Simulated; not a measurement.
# Scatterers in a linear W chain, part 2 of 4

Wanted: T(E), conductance and thermopower of the chain with each of a few defects.

DFT PBE, plane waves, PAW; relaxation of a chain's period (the session's first sound run).

So far. Step 2 (Relaxing the period): The cell's length comes to 2.293 Å with no moment. That is -24 % against the start, more than a small adjustment.

**3. Bands of the perfect wire**

This step: DFT PBE, plane waves, PAW; channels and complex bands of a perfect chain.

At the relaxed period the Bloch states of the perfect chain are found at each energy: those that move forward count the open channels, and those that decay describe how a disturbance dies away inside the wire itself. An energy step of 0.035 eV is under the 0.039 eV that the program asks for its thermal average at 300 K.

Input file input.yaml:

```yaml
crystal:
  lattice:
    - [7.5, 0.0, 0.0]
    - [0.0, 7.5, 0.0]
    - [0.0, 0.0, 2.2930469869]
  atoms:
    - { symbol: W, position: [0.5, 0.5, 0.0] }
kpoints:
  mp_grid: { grid: [1, 1, 35] }
scf:
  occupations: { method: fermi_dirac, width: 0.05 }
hamiltonian:
  xc: pbe
output:
  transmission:
    e_range: [-2, 2]
    de: 0.035
    kmesh: [1, 1]
    reduced_basis: true
    leads: [[0, 0]]
```

Launch:

```console
$ dft run input.yaml --threads 4 --pin off --max-ram 8192MiB --backend cpu --events-out ev --progress --plain --runs-dir out
```

Numbers of over 12 decimals in the logs are rounded to 6 here.

The log of the run:

```text
[...]
Crystal: 1 atoms, lattice volume = 128.984 Å³
Basis set: ecut = 420 eV, 2511 PW (Γ)
Bands: 11, of which v1, the nominal top of the filled ones, is band 7 counted from 1 (6 counted from 0)
Symmetry: 16 space group operations
[...]
k-points: 18 of 35
[...]
SCF iter   1: F=—  HF=-10379.105028 eV  |F-HF|=—  |Δ(HF+E_count)|=         —  Δρ=5.66e-3  dr2=2.96e-2  ethr=1.77e-3  ⟨swp⟩=6.1  Hψ=1264  notcnv=0
[...]
SCF iter   7: F=-10379.136836 eV  HF=-10379.136836 eV  |F-HF|=5.46e-12  |Δ(HF+E_count)|=   5.60e-8  Δρ=2.14e-6  dr2=9.56e-9  ethr=7.14e-10  ⟨swp⟩=5.2  Hψ=816  notcnv=0
SCF 1 converged in 7 iterations: F = -10379.136836 eV  dr2 = 9.56e-9
[...]
transmission: 3 of 18 steps passed
transmission: 6 of 18 steps passed
[...]
transmission: 18 of 18 steps passed
SCF converged after 7 iterations
Free energy (F): -10379.136836 eV
[...]
Internal energy: -10379.120605 eV  (E = F + TS)
E sigma→0 (E₀):  -10379.128720 eV
Entropy (-TS):   -0.016231 eV (-16.231 meV/atom)
Fermi energy:    -1.252873 eV
[...]
--- Band table (eV; the first three rows and the last of 18) ---
  k-point 0: bands = [... 3 lower, -37.3935, -6.4774, -3.4388, -1.9823, -1.9546, 0.7879, 0.7879, 2.9434]
  k-point 1: bands = [... 3 lower, -37.4294, -6.3903, -3.4154, -1.9670, -1.9395, 0.7652, 0.7652, 2.9661]
  k-point 2: bands = [... 3 lower, -37.5352, -6.1319, -3.3450, -1.9214, -1.8942, 0.6895, 0.6895, 3.0342]
  k-point 17: bands = [... 3 lower, -38.9790, -4.5147, -4.5147, 0.4590, 0.4622, 0.9329, 4.2434, 7.9764]
--- Transmission ---
  basis      : 497 plane waves across, 3 finite elements along
  points     : 1, standing for a mesh of 1 x 1
  filling    : by the input's occupations and mesh, since the crystals that have channels conduct as metals do. If one of these is a semiconductor, that mesh has misplaced its level
  energies   : 115 from -2.000000 to 1.990000 eV about the Fermi level, 0.035000 eV apart; the leads are filled to 0.000000 eV, and channels, transmission and decay are at -0.005000 eV
  crystal 0  : W1, at the sites [0, 0], period 2.2930 Å: whole cells are its period
    offset         : up to 0.0000 Å between an atom of the period and one for which it stands
    filled         : 26.1 meV over the level at which it is neutral
    channels       : 6.000000e0 a spin
    conductance    : 8.2646e14 S/m² at 300 K; may be off by some 0.0 % by where its bands' edges are placed, 0.0 % from the distance to neutral
```

Wall time 8.1 s (4 threads of Arm Neoverse V1, shared host); peak memory 0.46 GiB; 27 s of CPU time.

Reading the cycles: dr2 is the Hartree energy of the density residual (eV), the measure of convergence; HF is the Harris–Foulkes estimate of the energy, which meets the free energy F at convergence.

This step gave:

```
energy at zero smearing                                  : -10379.1287 eV
channels at the energy nearest the Fermi level, one spin : 6
conductance of the lead as this run defines it           : 6.000 G₀
band gap                                                 : 0 eV
```

Table of open channels of the lead, one spin by energy, zero at the Fermi level:

energy (eV), open channels of the lead, one spin and a bar from the least value:
```
    -2.00       4.00 
    -1.90       4.00 
    -1.79       4.00 
    -1.69       4.00 
    -1.58       4.00 
    -1.48       4.00 
    -1.37       4.00 
    -1.23       4.00 
    -1.12       4.00 
    -1.02       4.00 
    -0.92       4.00 
    -0.81       4.00 
    -0.70       5.00 ###############
    -0.60       6.00 ##############################
    -0.49       6.00 ##############################
    -0.39       6.00 ##############################
    -0.28       6.00 ##############################
    -0.18       6.00 ##############################
    -0.07       6.00 ##############################
    -0.01       6.00 ##############################
     0.07       6.00 ##############################
     0.17       6.00 ##############################
     0.28       6.00 ##############################
     0.38       6.00 ##############################
     0.48       6.00 ##############################
     0.59       6.00 ##############################
     0.69       6.00 ##############################
     0.80       6.00 ##############################
     0.91       6.00 ##############################
     1.01       6.00 ##############################
     1.11       6.00 ##############################
     1.22       6.00 ##############################
     1.36       6.00 ##############################
     1.47       6.00 ##############################
     1.57       6.00 ##############################
     1.68       6.00 ##############################
     1.78       4.00 
     1.89       4.00 
     1.99       4.00
```

The slowest values at each energy, most degenerate partners merged, listed up to 1.5 1/Å. Im kz of the slowest decaying states against energy, zero at the Fermi level:

```csv
energy (eV),decay 1 (Å⁻¹),decay 2 (Å⁻¹),decay 3 (Å⁻¹),decay 4 (Å⁻¹)
-2.0000,0.686,0.696,1.20,1.29
-1.7550,0.621,0.631,1.17,1.26
-1.5100,0.545,0.557,1.14,1.23
-1.2650,0.455,0.468,1.11,1.21
-0.9850,0.317,0.335,1.08,1.18
-0.7400,0.0648,0.124,1.05,1.15
-0.4950,1.01,1.12,1.29,1.45
-0.2500,0.980,1.09,1.27,1.42
-0.0050,0.944,1.06,1.24,1.40
0.2400,0.907,1.03,1.21,1.38
0.4850,0.867,0.997,1.19,1.36
0.7650,0.819,0.959,1.15,1.33
1.0100,0.774,0.924,1.12,1.30
1.2550,0.725,0.888,1.09,1.28
1.5000,0.670,0.851,1.06,1.25
1.7450,0.0735,0.0778,0.605,0.811
```

By hand: the program gives 8.2646 × 10^14 S/m² over the cell's cross-section of 56.25 Å² = 5.625 × 10^-19 m², so one cell conducts 4.649 × 10^-4 S. Divided by G0 = 2e²/h = 7.748 × 10^-5 S this is 6.00 G0, a resistance of 2.15 kΩ.

At the computed energy nearest the Fermi level there are 6 channels a spin, and the thermal average gives 6.00 G₀.

**4. Relaxing the junction**

This step: DFT PBE, plane waves, PAW; relaxation of a junction in a chain, ends held.

System of this step: linear W chain, two W replaced by Ag, 3 periods apart. The cell holds 12 atoms: 10 W and 2 Ag. Its edges and angles: a = 7.500 Å, b = 7.500 Å, c = 26.905 Å, α = 90.0°, β = 90.0°, γ = 90.0°. Regions: held atoms, 8 atoms (7 W and 1 Ag); free atoms, 4 atoms (3 W and 1 Ag). Vacuum lies along a and b. The structure's axis is c.

4 atoms at the defect are free to relax, while 8 are held, a defect atom among them, so that the ends still repeat as a lead.

Input file input.yaml:

```yaml
crystal:
  lattice:
    - [7.5, 0.0, 0.0]
    - [0.0, 7.5, 0.0]
    - [0.0, 0.0, 26.9045638429]
  atoms:
    - { symbol: W, position: [0.5, 0.5, 0.0] }
    - { symbol: W, position: [0.5, 0.5, 0.085228923] }
    - { symbol: W, position: [0.5, 0.5, 0.170457845] }
    - { symbol: W, position: [0.5, 0.5, 0.255686768] }
    - { symbol: W, position: [0.5, 0.5, 0.34091569] }
    - { symbol: Ag, position: [0.5, 0.5, 0.420457845] }
    - { symbol: W, position: [0.5, 0.5, 0.5] }
    - { symbol: W, position: [0.5, 0.5, 0.585228923] }
    - { symbol: Ag, position: [0.5, 0.5, 0.664771077] }
    - { symbol: W, position: [0.5, 0.5, 0.744313232] }
    - { symbol: W, position: [0.5, 0.5, 0.829542155] }
    - { symbol: W, position: [0.5, 0.5, 0.914771077] }
kpoints:
  mp_grid: { grid: [1, 1, 3] }
scf:
  occupations: { method: fermi_dirac, width: 0.05 }
hamiltonian:
  xc: pbe
relax:
  constraints: [{ sites: [0, 1, 2, 3, 8, 9, 10, 11] }]
  f_tol: 0.03
  max_steps: 40
```

The log of the run:

```text
Warning: crystal.symmetry: narrowed to the stabiliser of the relax constraints — unitary ops 16 → 8; lowered at sites 4, 5, 8, 9 (the operations that carried what is held of a site onto what its image site leaves free; the constrained walk keeps no symmetry that its constraints do not admit)
[...]
Crystal: 12 atoms, lattice volume = 1513.382 Å³
Basis set: ecut = 420 eV, 29593 PW (Γ), exchange–correlation on 108×108×360 points (8 copies of the dense FFT grid, shifted against one another)
Bands: 107, of which v1, the nominal top of the filled ones, is band 89 counted from 1 (88 counted from 0)
Symmetry: 8 space group operations
k-points: 2 of 3 (time reversal used)
[...]
SCF iter   1: F=—  HF=-118961.608149 eV  |F-HF|=—  |Δ(HF+E_count)|=         —  Δρ=1.40e-2  dr2=3.98e1  ethr=1.77e-3  ⟨swp⟩=6.5  Hψ=812  notcnv=0
[...]
SCF iter  10: F=-118961.339588 eV  HF=-118961.339598 eV  |F-HF|=9.63e-6  |Δ(HF+E_count)|=   1.19e-6  Δρ=1.37e-5  dr2=1.07e-5  ethr=1.26e-8  ⟨swp⟩=3.0  Hψ=678  notcnv=0
SCF 1 converged in 10 iterations: F = -118961.339588 eV  dr2 = 1.07e-5
[...]
relax step   1: F+E_penalty+E_count = -118961.33958842 eV  Δ(F+E_penalty+E_count) = +0.000e0 eV  max|allowed force component| = 1.330e1 eV/Å  Δτ_max = 0.0000 Å  (10 SCF iters, dr2 threshold 2.25e-5 eV, accepted)
[...]
SCF iter  18: F=-118965.698859 eV  HF=-118965.698949 eV  |F-HF|=8.99e-5  |Δ(HF+E_count)|=   1.64e-5  Δρ=2.58e-5  dr2=9.31e-5  ethr=5.62e-8  ⟨swp⟩=3.0  Hψ=672  notcnv=0
SCF 2 converged in 18 iterations: F = -118965.698859 eV  dr2 = 9.31e-5
[...]
relax step   2: F+E_penalty+E_count = -118965.69885916 eV  Δ(F+E_penalty+E_count) = -4.359e0 eV  max|allowed force component| = 3.899e0 eV/Å  Δτ_max = 0.1949 Å  (18 SCF iters, dr2 threshold 1.00e-4 eV, accepted)
SCF iter   1: F=—  HF=-118966.165934 eV  |F-HF|=—  |Δ(HF+E_count)|=         —  Δρ=8.74e-3  dr2=7.55e0  ethr=3.10e-3  ⟨swp⟩=4.5  Hψ=516  notcnv=0
[...]
SCF iter  11: F=-118965.901761 eV  HF=-118965.901785 eV  |F-HF|=2.46e-5  |Δ(HF+E_count)|=   1.58e-6  Δρ=1.62e-5  dr2=2.63e-5  ethr=5.62e-8  ⟨swp⟩=2.5  Hψ=560  notcnv=0
SCF 3 converged in 11 iterations: F = -118965.901761 eV  dr2 = 2.63e-5
relax step   3: F+E_penalty+E_count = -118965.90176074 eV  Δ(F+E_penalty+E_count) = -2.029e-1 eV  max|allowed force component| = 1.774e0 eV/Å  Δτ_max = 0.1356 Å  (11 SCF iters, dr2 threshold 1.00e-4 eV, accepted)
[...]
relax step   4: F+E_penalty+E_count = -118965.94084064 eV  Δ(F+E_penalty+E_count) = -3.908e-2 eV  max|allowed force component| = 8.702e-2 eV/Å  Δτ_max = 0.0382 Å  (8 SCF iters, dr2 threshold 1.00e-4 eV, accepted)
SCF iter   1: F=—  HF=-118965.942187 eV  |F-HF|=—  |Δ(HF+E_count)|=         —  Δρ=6.64e-5  dr2=2.20e-4  ethr=1.25e-6  ⟨swp⟩=1.0  Hψ=264  notcnv=0  defer=2
[...]
SCF iter   8: F=-118965.940927 eV  HF=-118965.940927 eV  |F-HF|=5.49e-8  |Δ(HF+E_count)|=  3.35e-10  Δρ=7.68e-7  dr2=6.10e-8  ethr=5.62e-11  ⟨swp⟩=4.0  Hψ=578  notcnv=0
SCF 5 converged in 8 iterations: F = -118965.940927 eV  dr2 = 6.10e-8
relax step   5: F+E_penalty+E_count = -118965.94092700 eV  Δ(F+E_penalty+E_count) = -8.636e-5 eV  max|allowed force component| = 4.539e-3 eV/Å  Δτ_max = 0.0014 Å  (8 SCF iters, accepted)
SCF converged after 8 iterations
Free energy (F): -118965.940927 eV
[...]
Internal energy: -118965.637289 eV  (E = F + TS)
E sigma→0 (E₀):  -118965.789108 eV
Entropy (-TS):   -0.303638 eV (-25.303 meV/atom)
Fermi energy:    -1.181004 eV
[...]
--- Forces (eV/Å), atoms counted from 1 ---
  atom   1  W      0.00000000     0.00000000    -0.58970543
  atom   2  W      0.00000000     0.00000000     1.36318913
  atom   3  W      0.00000000     0.00000000    -4.49475107
  atom   4  W      0.00000000     0.00000000    -0.75004466
  atom   5  W     -0.00000000     0.00000000     0.00453935
  atom   6  Ag     0.00000000     0.00000000    -0.00220595
  atom   7  W      0.00000000     0.00000000    -0.00316065
  atom   8  W      0.00000000     0.00000000     0.00236491
  atom   9  Ag    -0.00000000     0.00000000    -4.99376179
  atom  10  W     -0.00000000     0.00000000    11.89700215
  atom  11  W     -0.00000000     0.00000000    -3.81811367
  atom  12  W     -0.00000000     0.00000000     1.38470703
  max |Σ_I F_I| component: 5.94e-5 eV/Å
--- Relaxed structure (5 steps of the walk, 5 accepted, 0 SCFs on fresh bases) ---
  F+E_penalty+E_count = -118965.94092700 eV   max|allowed force component| = 4.539e-3 eV/Å
  atoms:
    - { symbol: W, position: [0.5, 0.5, -2.4999997731700585e-10] }
    - { symbol: W, position: [0.5, 0.5, 0.085229] }
    - { symbol: W, position: [0.5, 0.5, 0.170458] }
    - { symbol: W, position: [0.5, 0.5, 0.255687] }
    - { symbol: W, position: [0.5, 0.5, 0.329949] }
    - { symbol: Ag, position: [0.5, 0.5, 0.417070] }
    - { symbol: W, position: [0.5, 0.5, 0.504579] }
    - { symbol: W, position: [0.5, 0.5, 0.576973] }
    - { symbol: Ag, position: [0.5, 0.5, 0.664771] }
    - { symbol: W, position: [0.5, 0.5, 0.744313] }
    - { symbol: W, position: [0.5, 0.5, 0.829542] }
    - { symbol: W, position: [0.5, 0.5, 0.91477107725] }
```

Wall time 43 s (4 threads); peak memory 1.8 GiB.

Step by step:

```csv
step,energy less that of the first step (eV),largest force component (eV/Å)
1,0.0000,13.3008
2,-4.3593,3.8993
3,-4.5622,1.7739
4,-4.6013,0.0870
5,-4.6013,0.0045
```

The atoms that moved most (Å):

```csv
atom,dx,dy,dz,length
W5,0.000,0.000,-0.295,0.295
W8,0.000,0.000,-0.222,0.222
W7,0.000,0.000,0.123,0.123
Ag6,0.000,0.000,-0.091,0.091
```

Numbers from this step:

- energy at zero smearing: -118965.7891 eV

The largest force component on a free atom ends at 0.005 eV/Å, under the limit of 0.03. The first Ag ends nearest to W at 2.34 Å and W at 2.35 Å.

[end of part 2 of 4]

[Logs are printed without paths, hosts, clocks, repeated set-up lines and the standing remarks that a program may print on its own settings, such as how far it seeks lower states.]

[Hosts, paths, dates, database ids (printed as entryN), source tags and the programs' standing remarks are cut or masked in the printed files.]
